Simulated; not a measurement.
# A thicker film of BaS (110) from two thinner ones

In a field along its normal an insulating film takes a dipole p. Written as a length, p/(ε₀AE), it should grow by 1 − 1/ε for each ångström added.

How it was computed: unnamed code, plane waves with PAW datasets (the program's set soft_2), PBE; rocksalt films relaxed at a bulk in-plane lattice constant near the measured one, then held in weak fields of both signs with a dipole correction (A is the cell's area, E the outer field).

| run | distance between the outer atoms (Å) | p/(ε₀AE) (Å) |
| --- | --- | --- |
| 5 units | 8.891 | 9.820 |
| 8 units | 15.710 | 15.208 |
| 12 units | 24.846 | ? |

**Question.** What value belongs in the row marked “?”, and how far can the other rows tell?

Two rows fix a line: slope = (15.208 − 9.820) / (15.710 − 8.891) = 0.7901, intercept 2.7954. That slope means ε = 1/(1 − 0.7901) = 4.76. At 24.846 it gives 0.7901 × 24.846 + 2.7954 = 22.426 Å, beyond the rows fitted. Rounding of the rows alone allows about ±0.003 Å there; two rows can't show whether the line holds.

The run itself gives 22.426 Å: a miss of 0.000 Å, or 0.0 % of the value. The length is met to within 1 %, though ε is more sensitive than the length: the two thickest films give ε = 4.76.

**Limits.** This is the electronic response alone. A unit is one step of the cut along the normal (a plane, a pair of planes or a cell), and the layers relax along it, away from their bulk spacing where the functional's lattice constant differs from the one held.

Measured cost of this study's runs, whether or not they are used above (BaS), all on 4 threads of Arm Neoverse V1, shared host:

| run | level | atoms | k-mesh | cutoff | runs | wall time |
| --- | --- | --- | --- | --- | --- | --- |
| relaxation of atoms | PBE | 10 | 6×4×1 | 420 eV | 3 | 55 to 56 s each |
| SCF | PBE | 10 | 6×4×1 | 420 eV | 3 | 18 to 21 s each |
| relaxation of atoms | PBE | 16 | 6×4×1 | 420 eV | 1 | 2.5 min |
| SCF | PBE | 16 | 6×4×1 | 420 eV | 3 | 45 to 53 s each |
| relaxation of atoms | PBE | 24 | 6×4×1 | 420 eV | 3 | 4.1 to 5.5 min each |
| SCF and DOS | PBE | 24 | 6×4×1 | 420 eV | 1 | 1.7 min |
| SCF | PBE | 24 | 6×4×1 | 420 eV | 2 | 1.8 to 1.9 min each |
| SCF and bands | PBE | 2 | 8×8×8 | 420 eV | 1 | 1.2 s |
| align-bands (post-processing) | PBE | 24 | – | – | 2 | 0.07 to 0.08 s each |
| SCF | HSE06 | 2 | 6×6×6 | 420 eV | 1 | 9.9 s |
